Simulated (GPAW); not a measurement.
Computed results, one entry a study.

## CO in line between two Sb chains: transmission at several levels

The cell holds 10 atoms: 8 Sb, 1 C and 1 O. Its edges and angles: a = 9.000 Å, b = 9.000 Å, c = 24.240 Å, α = 90.0°, β = 90.0°, γ = 90.0°. Regions: left lead, 4 atoms (4 Sb); channel, 2 atoms (1 C and 1 O); right lead, 4 atoms (4 Sb). Vacuum lies along a and b. The structure is stacked along c, and the current runs across the ab planes.

```
method                                             : GPAW LCAO, PAW setups; Landauer transmission from Green's functions with principal layers (ASE), zero bias (and 1 further level or step)
program                                            : GPAW 26.7.0
settings of one run                                : DZP basis, PBE, grid spacing 0.18 Å, smearing width 0.1 eV, energies (-2, 2, 0.05) eV, broadening 0.0001 eV, 1×1×3 SCF mesh, 20 k-points along the leads, period 5.5 Å, temperature 77 K, bias (0.1, 0.2, 0.5, 1, 1.5, 2) V
cost                                               : 6 runs, 3.1 min in all on 1 thread of Arm Neoverse V2, shared host (the runs of this entry)
notes                                              : The geometry was built from estimated bond lengths and not relaxed, so the numbers describe this model structure. Spin-orbit coupling is left out, which matters for the heavy atoms here. The currents use the zero-bias T(E) throughout, which holds only while the bias is small against the distance to the nearest feature.
conductance                                        : 1.72 G₀
transmission at the Fermi level, mean of the spins : 1.72
thermopower                                        : about 0 (under 1.5 μV/K)
```

In the dzp basis the junction conducts 1.72 G₀ at 77 K, with T = 1.72 a spin at the Fermi level; the sz basis reaches that conductance within 10 %. At the Fermi level the three most open eigenchannels pass 0.82, 0.82 and 0.070.

## Ballistic transport through a Bi chain with one Pt atom in line, cheap and dear

The cell holds 9 atoms: 8 Bi and 1 Pt. Cell: a = 9.000 Å, b = 9.000 Å, c = 25.553 Å, α = 90.0°, β = 90.0°, γ = 90.0°. Regions: left lead, 4 atoms (4 Bi); channel, 1 atom (1 Pt); right lead, 4 atoms (4 Bi). Vacuum lies along a and b. The structure is stacked along c, and the current runs across the ab planes.

```
method                                             : GPAW LCAO, PAW setups; Landauer transmission from Green's functions with principal layers (ASE), zero bias (and 1 further level or step)
program                                            : GPAW 26.7.0
settings of one run                                : DZP basis, PBE, grid spacing 0.2 Å, smearing width 0.1 eV, energies (-3, 3, 0.075) eV, broadening 0.0001 eV, 1×1×3 SCF mesh, 19 k-points along the leads, period 5.8 Å, temperature 300 K, bias (0.1, 0.2, 0.5, 1, 1.5, 2) V
cost                                               : 6 runs, 1.9 min in all on 1 thread of Arm Neoverse V2, shared host (the runs of this entry)
notes                                              : The geometry was built from estimated bond lengths and not relaxed, so the numbers describe this model structure. The run had no spin polarisation, so a magnetic state, which chains and small molecules with open shells often have, wasn’t tested. Spin-orbit coupling is left out, which matters for the heavy atoms here. The currents use the zero-bias T(E) throughout, which holds only while the bias is small against the distance to the nearest feature.
conductance                                        : 2.47 G₀
transmission at the Fermi level, mean of the spins : 2.48
thermopower                                        : about 0 (under 1.5 μV/K)
```

In the dzp basis the junction conducts 2.47 G₀ at 300 K, with T = 2.48 a spin at the Fermi level; the sz basis reaches that conductance within 10 %. At the Fermi level the three most open eigenchannels pass 0.86, 0.86 and 0.76.

[Logs are printed without paths, hosts, clocks, repeated set-up lines and the standing remarks that a program may print on its own settings, such as how far it seeks lower states.]

[Hosts, paths, dates, database ids (printed as entryN), source tags and the programs' standing remarks are cut or masked in the printed files.]
